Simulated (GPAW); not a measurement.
## H2 in line between two Sb chains: current against bias, fitted and tested on a withheld row

System: H2 in line between two Sb chains, 8 Sb and 2 H in the cell. Cell as run: a = 9.000, b = 9.000, c = 23.343 Å, angles 90.0, 90.0, 90.0°, 10 atoms. From the study “Settings that the conductance of H2 in line between two Sb chains needs”.

Method: GPAW LCAO, PAW setups; Landauer transmission from Green's functions with principal layers (ASE), zero bias; GPAW LCAO, PAW setups; Landauer transmission from Green's functions with principal layers (ASE), zero bias (GPAW 26.7.0). Settings shared by all rows: DZP basis, PBE, grid spacing 0.2 Å, smearing width 0.1 eV, energies (-2, 2, 0.05) eV, broadening 0.0001 eV, 1×1×3 SCF mesh, 20 k-points along the leads, period 5.5 Å, temperature 200 K. The geometry was built from estimated bond lengths and not relaxed, so the numbers describe this model structure. Spin-orbit coupling is left out, which matters for the heavy atoms here. The currents use the zero-bias T(E) throughout, which holds only while the bias is small against the distance to the nearest feature.

Current through one cell, from the zero-bias transmission. not self-consistent under bias; the bias window is split evenly.

Computed values, one withheld:

```tsv
bias (V)	current (μA)
0.1	12.2
0.2	24.3
0.5	60.4
1	?
1.5	170.8
2	219.8
```

**Question.** Fit the rows given and predict the current at bias = 1 V.

**Law.** With a transmission fixed at zero bias and a window split evenly, the current is odd in the bias: the first term is the conductance and the next ones follow the change of the transmission across the window. In symbols, I = c1 V + c3 V³ + c5 V⁵, with current in μA.

**Fit.** Least squares on 5 rows gives c1 = 121.824, c3 = -4.2507 and c5 = 0.31741.

```tsv
bias (V)	computed	fit	computed − fit
0.1	12.2	12.18	0.02
0.2	24.3	24.33	-0.03
0.5	60.4	60.39	0.01
1.5	170.8	170.80	0.00
2	219.8	219.80	0.00
```

In this fit the linear term is a conductance of 1.57 G₀ (G₀ = 77.48 μS).

**Prediction.** At bias = 1 V the law predicts 117.89 μA. The computed value is 117.8 μA, 0.09 below the prediction (0.1 % of it). The row lies between fitted rows, so this is an interpolation. The miss is 5.2 times the rms residual of the fit, 0.02.

The run (GPAW, transmission, PBE, LCAO, Sb4H, 10 atoms, k-mesh 1×1×3, basis dzp, transverse mesh 1×1) took 21 s on 1 thread of Arm Neoverse V2, shared host.

[Logs are printed without paths, hosts, clocks, repeated set-up lines and the standing remarks that a program may print on its own settings, such as how far it seeks lower states.]

[Hosts, paths, dates, database ids (printed as entryN), source tags and the programs' standing remarks are cut or masked in the printed files.]
